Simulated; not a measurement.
# The arsenene monolayer between two gates

Wanted: Fermi level and gate voltage of the arsenene monolayer as it is charged.

Calculated with an electronic-structure code; plane-wave DFT, PBE-D3(BJ), built-in PAW.

## Step 1: The starting structure

The cell holds 2 atoms: 2 As. Its edges and angles: a = 3.610 Å, b = 3.610 Å, c = 33.800 Å, α = 90.0°, β = 90.0°, γ = 120.0°. Vacuum lies along c.

## Step 2: Relaxing the slab

The starting cell is a guess, so the in-plane lattice and the atoms are relaxed first, with the slab cut off from its images along the normal.

input.yaml

```yaml
crystal:
  lattice:
    - [3.61, 0.0, 0.0]
    - [-1.805, 3.1263517077, 0.0]
    - [0.0, 0.0, 33.799999999]
  atoms:
    - { symbol: As, position: [0.6666666667, 0.3333333333, 0.4792899408] }
    - { symbol: As, position: [0.3333333333, 0.6666666667, 0.5207100592] }
  periodic: [true, true, false]
kpoints:
  mp_grid: { grid: [12, 12, 1] }
hamiltonian:
  xc: pbe
  dispersion: d3bj
scf:
  occupations: { method: fermi_dirac, width: 0.05 }
  convergence: { dr2_threshold: 1.0e-09 }
relax:
  f_tol: 0.004
  max_steps: 90
  cell: {}
output:
  write_potential: true
  write_density: true
  volumetric_format: npy
```

The run is started by

```console
$ dft run input.yaml --threads 4 --pin off --max-ram 16384MiB --backend cpu --events-out ev --progress --plain --runs-dir out
```

Numbers of over 12 decimals in the logs are rounded to 6 here.

Output:

```text
Warning: relax.cell: scf.convergence.dr2_threshold = 1e-9 eV is looser than the 1.53893505643e-10 eV advised for a relaxation that steers and ends on the stress (1e-10 eV for each atom of the cell: 2, times the square of relax.cell.stress_2d_tol = 0.05 N/m over 11.4 Å (the atoms' height at the walk's start and 5 Å past either face), 4.386e-2 GPa, over a crystal's default 0.05). What an SCF threshold leaves in a stress goes as its square root, and in the free energy as the threshold itself, and one threshold admits the most on a small cell: [figures from the program's tests cut] Set scf.convergence.dr2_threshold to 1.53893505643e-10 eV or tighter. [rest of the remark cut]
Engine: dft, aarch64-unknown-linux-gnu
Pseudopotentials: kind: paw
Pseudopotential: As, paw, valence charge 15, recommended cutoff 420 eV (normal), As.paw
Functional definition: PBE
  parameter kappa = 0.804
  parameter beta = 0.066725
  exchange = pbe_x(kappa = kappa, mu = beta*pi^2/3)
  correlation = pbe_c(beta = beta)
Crystal: 2 atoms, lattice volume = 381.471 Å³
Basis set: ecut = 420 eV, 7373 PW (Γ), exchange–correlation on 50×50×480 points (8 copies of the dense FFT grid, shifted against one another)
Bands: 19, of which v1, the nominal top of the filled ones, is band 15 counted from 1 (14 counted from 0)
Symmetry: 12 space group operations
Space group: P-3m1 (ITA 164), of the structure as read, at distance tolerance 7.3e-5 Å
k-points: 19 of 144
Non-local potential: As, projectors of the file, l = 0: 2, l = 1: 2, l = 2: 3, l = 3: 1
PAW form: soft (Blöchl's): semilocal exchange-correlation on the pseudo side does not see the compensation charge
PAW one-centre angular grid: As, 590 points (default); XC on 64 Gauss nodes
Initial density: superposition of atomic densities (neutral atoms: chi_scale 0, normalization atom), corrected by the library's trained network
Initial wavefunctions: pseudopotential atomic-orbital guess
Functional: x = pbe(κ = 0.804, μ = 0.219515), c = pbe(β = 0.066725)
SCF iter   1: F=—  HF=-9712.682693 eV  |F-HF|=—  |Δ(HF+E_count)|=         —  Δρ=5.97e-4  dr2=1.70e-3  ethr=1.77e-3  ⟨swp⟩=10.2  Hψ=2347  notcnv=0
preconditioner: auto → Resta (q_TF=auto, 1.786 Å⁻¹)  ε∞=1.4  [insulator: Δε(μ)=1.598 eV  Ē_g=9.371 eV  σ=0.050 eV  W_gap=1.00  n_scr=18 (ndim 8)  ℏωp=6.0 eV  f_vac=0.835  D(μ)=0.00/eV (n_scr^D=0)  ε∞_Penn≈1.4  vacuum switching on, ρ_ref=6.4e-3 e/Å³]
SCF iter   2: F=—  HF=-9712.682251 eV  |F-HF|=—  |Δ(HF+E_count)|=   4.42e-4  Δρ=3.15e-4  dr2=4.25e-4  ethr=5.66e-6  ⟨swp⟩=3.3  Hψ=968  notcnv=0
SCF iter   3: F=—  HF=-9712.682546 eV  |F-HF|=—  |Δ(HF+E_count)|=   2.95e-4  Δρ=8.88e-5  dr2=2.72e-5  ethr=1.42e-6  ⟨swp⟩=2.8  Hψ=760  notcnv=0
SCF iter   4: F=—  HF=-9712.682500 eV  |F-HF|=—  |Δ(HF+E_count)|=   4.64e-5  Δρ=3.67e-5  dr2=3.76e-6  ethr=9.08e-8  ⟨swp⟩=3.0  Hψ=746  notcnv=0
SCF iter   5: F=—  HF=-9712.682518 eV  |F-HF|=—  |Δ(HF+E_count)|=   1.80e-5  Δρ=7.38e-6  dr2=3.77e-7  ethr=1.25e-8  ⟨swp⟩=3.0  Hψ=749  notcnv=0
SCF iter   6: F=—  HF=-9712.682527 eV  |F-HF|=—  |Δ(HF+E_count)|=   9.56e-6  Δρ=2.60e-6  dr2=2.49e-8  ethr=1.26e-9  ⟨swp⟩=3.2  Hψ=554  notcnv=0
SCF iter   7: F=—  HF=-9712.682527 eV  |F-HF|=—  |Δ(HF+E_count)|=   1.73e-8  Δρ=7.75e-7  dr2=3.15e-9  ethr=8.30e-11  ⟨swp⟩=3.0  Hψ=730  notcnv=0
SCF iter   8: F=-9712.682527 eV  HF=-9712.682527 eV  |F-HF|=1.44e-10  |Δ(HF+E_count)|=   1.88e-9  Δρ=7.70e-8  dr2=2.55e-11  ethr=3.33e-12  ⟨swp⟩=10.8  Hψ=2410  notcnv=0
SCF 1 converged in 8 iterations: F = -9712.682527 eV  dr2 = 2.55e-11
  greatest PAW one-centre occupation: 0.999 electrons in one spin orbital (limit 2), on the As atom at site 1 (counted from 0), in its partial waves of l = 2
relax step   1: F+E_penalty+E_count = -9712.68252736 eV  Δ(F+E_penalty+E_count) = +0.000e0 eV  max|allowed force component| = 1.564e-1 eV/Å  Δτ_max = 0.0000 Å  P = -0.783 N/m  Ω = 381.471 Å³  fix = [c, alpha, beta]  reactions: c +0.000 N/m  (8 SCF iters, accepted)
Crystal: 2 atoms, lattice volume = 376.907 Å³
Basis set: ecut = 420 eV, 7247 PW (Γ), exchange–correlation on 50×50×480 points (8 copies of the dense FFT grid, shifted against one another)
Initial density: handed on by an earlier stage of this run
Initial wavefunctions: those handed on with the density
iter 1 solved again at ethr=1.14e-6 eV; its pass at ethr=3.10e-3 eV (dr2=3.42e-4 eV) is discarded
SCF iter   1: F=—  HF=-9712.687676 eV  |F-HF|=—  |Δ(HF+E_count)|=         —  Δρ=2.50e-4  dr2=2.37e-4  ethr=1.14e-6  ⟨swp⟩=3.2  Hψ=2336  notcnv=0
preconditioner: auto → Resta (q_TF=auto, 1.789 Å⁻¹)  ε∞=1.4  [insulator: Δε(μ)=1.614 eV  Ē_g=9.488 eV  σ=0.050 eV  W_gap=1.00  n_scr=18 (ndim 8)  ℏωp=6.0 eV  f_vac=0.832  D(μ)=0.00/eV (n_scr^D=0)  ε∞_Penn≈1.4  vacuum switching on, ρ_ref=6.5e-3 e/Å³]
SCF iter   2: F=—  HF=-9712.687643 eV  |F-HF|=—  |Δ(HF+E_count)|=   3.31e-5  Δρ=1.16e-4  dr2=4.34e-5  ethr=7.91e-7  ⟨swp⟩=2.9  Hψ=700  notcnv=0
SCF iter   3: F=—  HF=-9712.687659 eV  |F-HF|=—  |Δ(HF+E_count)|=   1.66e-5  Δρ=2.10e-5  dr2=1.42e-6  ethr=1.45e-7  ⟨swp⟩=3.0  Hψ=710  notcnv=0
SCF iter   4: F=—  HF=-9712.687668 eV  |F-HF|=—  |Δ(HF+E_count)|=   8.77e-6  Δρ=6.37e-6  dr2=9.27e-8  ethr=4.73e-9  ⟨swp⟩=3.0  Hψ=714  notcnv=0
SCF iter   5: F=—  HF=-9712.687668 eV  |F-HF|=—  |Δ(HF+E_count)|=   1.05e-7  Δρ=1.23e-6  dr2=5.90e-9  ethr=3.09e-10  ⟨swp⟩=3.0  Hψ=514  notcnv=0
SCF iter   6: F=-9712.687668 eV  HF=-9712.687668 eV  |F-HF|=4.60e-10  |Δ(HF+E_count)|=   4.30e-9  Δρ=2.59e-7  dr2=1.25e-10  ethr=3.33e-12  ⟨swp⟩=11.0  Hψ=2440  notcnv=0
SCF 2 converged in 6 iterations: F = -9712.687668 eV  dr2 = 1.25e-10
relax step   2: F+E_penalty+E_count = -9712.68766800 eV  Δ(F+E_penalty+E_count) = -5.141e-3 eV  max|allowed force component| = 5.178e-2 eV/Å  Δτ_max = 0.0053 Å  P = -0.277 N/m  Ω = 376.907 Å³  energy of the carried Pulay correction = +7.294e-5 eV  fix = [c, alpha, beta]  reactions: c -0.000 N/m  (6 SCF iters, accepted)
Crystal: 2 atoms, lattice volume = 371.348 Å³
Basis set: ecut = 420 eV, 7163 PW (Γ), exchange–correlation on 50×50×480 points (8 copies of the dense FFT grid, shifted against one another)
iter 1 solved again at ethr=2.49e-6 eV; its pass at ethr=3.10e-3 eV (dr2=7.48e-4 eV) is discarded
SCF iter   1: F=—  HF=-9712.688739 eV  |F-HF|=—  |Δ(HF+E_count)|=         —  Δρ=3.22e-4  dr2=8.12e-4  ethr=2.49e-6  ⟨swp⟩=2.8  Hψ=2355  notcnv=0
preconditioner: auto → Resta (q_TF=auto, 1.794 Å⁻¹)  ε∞=1.4  [insulator: Δε(μ)=1.504 eV  Ē_g=9.520 eV  σ=0.050 eV  W_gap=1.00  n_scr=18 (ndim 8)  ℏωp=6.1 eV  f_vac=0.831  D(μ)=0.00/eV (n_scr^D=0)  ε∞_Penn≈1.4  vacuum switching on, ρ_ref=6.6e-3 e/Å³]
SCF iter   2: F=—  HF=-9712.688459 eV  |F-HF|=—  |Δ(HF+E_count)|=   2.80e-4  Δρ=1.32e-4  dr2=3.65e-5  ethr=2.49e-6  ⟨swp⟩=2.4  Hψ=463  notcnv=0
SCF iter   3: F=—  HF=-9712.688470 eV  |F-HF|=—  |Δ(HF+E_count)|=   1.18e-5  Δρ=5.26e-5  dr2=4.39e-6  ethr=1.22e-7  ⟨swp⟩=3.3  Hψ=733  notcnv=0
SCF iter   4: F=—  HF=-9712.688469 eV  |F-HF|=—  |Δ(HF+E_count)|=   1.10e-6  Δρ=5.49e-6  dr2=1.01e-7  ethr=1.46e-8  ⟨swp⟩=2.9  Hψ=710  notcnv=0
SCF iter   5: F=—  HF=-9712.688480 eV  |F-HF|=—  |Δ(HF+E_count)|=   1.08e-5  Δρ=1.51e-6  dr2=7.65e-9  ethr=3.37e-10  ⟨swp⟩=3.0  Hψ=762  notcnv=0
SCF iter   6: F=-9712.688480 eV  HF=-9712.688480 eV  |F-HF|=2.31e-10  |Δ(HF+E_count)|=   4.46e-9  Δρ=2.59e-7  dr2=4.26e-10  ethr=3.33e-12  ⟨swp⟩=11.1  Hψ=2455  notcnv=0
SCF 3 converged in 6 iterations: F = -9712.688480 eV  dr2 = 4.26e-10
relax step   3: F+E_penalty+E_count = -9712.68848001 eV  Δ(F+E_penalty+E_count) = -8.120e-4 eV  max|allowed force component| = 7.125e-2 eV/Å  Δτ_max = 0.0084 Å  P = +0.111 N/m  Ω = 371.348 Å³  energy of the carried Pulay correction = +1.630e-4 eV  fix = [c, alpha, beta]  reactions: c +0.000 N/m  (6 SCF iters, accepted)
[...]
relax step   4: F+E_penalty+E_count = -9712.68891740 eV  Δ(F+E_penalty+E_count) = -4.374e-4 eV  max|allowed force component| = 1.756e-3 eV/Å  Δτ_max = 0.0040 Å  P = -0.000 N/m  Ω = 373.203 Å³  energy of the carried Pulay correction = +1.328e-4 eV  fix = [c, alpha, beta]  reactions: c -0.000 N/m  (6 SCF iters, accepted)
Basis set: ecut = 420 eV, 7199 PW (Γ), exchange–correlation on 48×48×480 points (8 copies of the dense FFT grid, shifted against one another)
Initial wavefunctions: pseudopotential atomic-orbital guess (no wavefunctions were taken with the density)
iter 1 solved again at ethr=2.03e-7 eV; its pass at ethr=3.10e-3 eV (dr2=6.08e-5 eV) is discarded
SCF iter   1: F=—  HF=-9712.688807 eV  |F-HF|=—  |Δ(HF+E_count)|=         —  Δρ=5.09e-6  dr2=2.95e-8  ethr=2.03e-7  ⟨swp⟩=5.6  Hψ=3795  notcnv=0
eigensolver tolerance schedule: the retry pair's looser diagonalisation over-reported the residual by 2061.60 of it (diagonalisation noise at 0.16 of the residual, at the tolerance the schedule requests for it); recorded, not acted on — ethr = c·dr2/N_el stays at c = 1.0e-1
preconditioner: auto → Resta (q_TF=auto, 1.792 Å⁻¹)  ε∞=1.4  [insulator: Δε(μ)=1.546 eV  Ē_g=9.509 eV  σ=0.050 eV  W_gap=1.00  n_scr=18 (ndim 8)  ℏωp=6.1 eV  f_vac=0.832  D(μ)=0.00/eV (n_scr^D=0)  ε∞_Penn≈1.4  vacuum switching on, ρ_ref=6.6e-3 e/Å³]
SCF iter   2: F=—  HF=-9712.688790 eV  |F-HF|=—  |Δ(HF+E_count)|=   1.79e-5  Δρ=3.03e-6  dr2=1.31e-8  ethr=9.83e-11  ⟨swp⟩=4.2  Hψ=978  notcnv=0
SCF iter   3: F=—  HF=-9712.688790 eV  |F-HF|=—  |Δ(HF+E_count)|=   7.07e-9  Δρ=1.04e-6  dr2=1.18e-9  ethr=4.38e-11  ⟨swp⟩=2.0  Hψ=455  notcnv=0
SCF iter   4: F=-9712.688790 eV  HF=-9712.688790 eV  |F-HF|=3.82e-11  |Δ(HF+E_count)|=   1.08e-9  Δρ=1.11e-7  dr2=1.90e-11  ethr=3.33e-12  ⟨swp⟩=14.7  Hψ=2709  notcnv=0
SCF 5 converged in 4 iterations: F = -9712.688790 eV  dr2 = 1.90e-11
relax step   5: F+E_penalty+E_count = -9712.68878959 eV  Δ(F+E_penalty+E_count) = +1.278e-4 eV  max|allowed force component| = 1.772e-3 eV/Å  Δτ_max = 0.0000 Å  P = -0.001 N/m  Ω = 373.203 Å³  fix = [c, alpha, beta]  reactions: c -0.000 N/m  stress off target by 8.78e-4 N/m on what of the cell is left free  SCF on the basis re-selected at this cell (its energy is not comparable with the rows above)  (4 SCF iters)
basis re-selected at this cell: Δ(F+E_penalty+E_count) = +1.278e-4 eV, ΔP = -0.001 N/m vs the last step (what re-selecting the basis moved, of the pressure what is left beyond the Pulay correction that the steps carried, after the strain that the cell walked since its last selection, with what the two solves' SCF thresholds leave and, on support functions, any second-order correction that the steps lacked; it is no measure of the basis error at this ecutwfc). The dense FFT grid was sized anew with the basis: this SCF ran on 24×24×240 points, the steps before it on 25×25×240, so part of this shift can come from that change (see relax.cell in the input reference). [rest of the remark cut]
SCF converged after 4 iterations
Free energy (F): -9712.688790 eV
Harris-Foulkes:  -9712.688790 eV  (|F-HF|=3.82e-11)
Internal energy: -9712.688790 eV  (E = F + TS)
E sigma→0 (E₀):  -9712.688790 eV
Entropy (-TS):   -0.000000 eV (-0.000 meV/atom)
Fermi energy:    -4.514720 eV
--- Per-component energies (eV) ---
  E_band       = -914.139537
  E_kinetic    = 204.361791
  E_local      = -58643.079323  (includes V_loc(G=0)·N_el)
  E_nonlocal   = -1341.444311
  E_hartree    = 29278.718439
  E_xc         = -157.818977
  E_vxc        = -157.443381  (∫ρ·V_xc dr)
  E_paw        = -3669.156186  (= ΣΔE_a)
  E_vpaw       = 466.028815  (= ΣTr[D̂ρ^β])
  E_aug_tail   = 0.000014  (compensation charges beyond the density's cutoff)
  E_ewald      = 24616.153409
  E_disp       = -0.423645  (pairwise vdW)
  E_smearing   = -0.000000  (= −TS)
  E_closure    = -0.000000  (closes the sum)
  Σ components = -9712.688790   (vs F -9712.688790, Δ=0.00e0)
--- Forces (eV/Å), atoms counted from 1 ---
  atom   1  As     0.00000000     0.00000000    -0.00177244
  atom   2  As    -0.00000000    -0.00000000     0.00177244
  max |Σ_I F_I| component: 6.51e-19 eV/Å
--- 2D stress c σ (N/m, compression-positive) ---
       -0.000878      -0.000000       0.000000
       -0.000000      -0.000878       0.000000
        0.000000       0.000000      -0.000000
  P = ½ c Tr σ = -0.0009 N/m
--- Band table (eV; the first three rows and the last of 19) ---
  k-point 0: bands = [... 11 lower, -12.5774, -5.9791, -5.2595, -5.2595, -3.2098, -1.7497, -1.7497, -0.5227]
  k-point 1: bands = [... 11 lower, -12.5581, -6.1718, -5.9307, -5.4740, -2.6147, -1.8495, -1.5343, -0.3813]
  k-point 2: bands = [... 11 lower, -12.5468, -7.5402, -5.9475, -5.8226, -3.0112, -1.1410, -1.1174, -0.0343]
  k-point 18: bands = [... 11 lower, -15.2955, -9.7746, -7.3712, -7.3712, -3.3913, -0.7383, -0.7383, 2.7801]
  the weakly bound empty levels are not read free of the cell's end (no_gap_told)
--- Relaxed structure (4 steps of the walk, 4 accepted, 1 SCFs on fresh bases) ---
  F+E_penalty+E_count = -9712.68878959 eV   max|allowed force component| = 1.772e-3 eV/Å   (the final SCF, on the basis selected at the relaxed cell)
  cell:  # Å, volume = 373.2033 Å³
    - [3.570665, 0.0, 0]
    - [-1.785332, 3.092286, 0]
    - [0, 0, 33.799999999]
  atoms:
    - { symbol: As, position: [0.666667, 0.333333, 0.479319] }
    - { symbol: As, position: [0.333333, 0.666667, 0.520681] }
```

Elapsed: 10 s, on 4 threads of Arm Neoverse V1, shared host; peak memory 0.67 GiB; 38 s of CPU time.

Relaxation path:

```csv
step,energy less that of the first step (eV),largest force component (eV/Å),volume (Å³)
1,0.0000,0.1564,381.47
2,-0.0051,0.0518,376.91
3,-0.0060,0.0713,371.35
4,-0.0064,0.0018,373.20
5*,-0.0063,0.0018,373.20
```

Relaxation steps marked * repeat the geometry before them on a plane-wave basis chosen anew for their cell, so energy and pressure can jump there.

The run keeps the 12 symmetry operations that it works with, so distortions that break them were not tested.

```csv
cell as run,before,after,change
a (Å),3.610,3.571,-1.1 %
b (Å),3.610,3.571,-1.1 %
```

The relaxed structure:

```xyz
2
Lattice="3.5707 0.0000 0.0000 -1.7853 3.0923 0.0000 0.0000 0.0000 33.8000" Properties=species:S:1:pos:R:3
As    1.7853    1.0308   16.2010
As    0.0000    2.0615   17.5990
```

The lattice constant a goes from 3.610 to 3.571 Å.

(Continued in part 2 of 4.)

[Logs are printed without paths, hosts, clocks, repeated set-up lines and the standing remarks that a program may print on its own settings, such as how far it seeks lower states.]

[Hosts, paths, dates, database ids (printed as entryN), source tags and the programs' standing remarks are cut or masked in the printed files.]

[Maps of the electrostatic potential energy from the program leave out the sawtooth potential of an applied field or a dipole correction, so their vacuum need not be flat; planar profiles and work functions include it.]
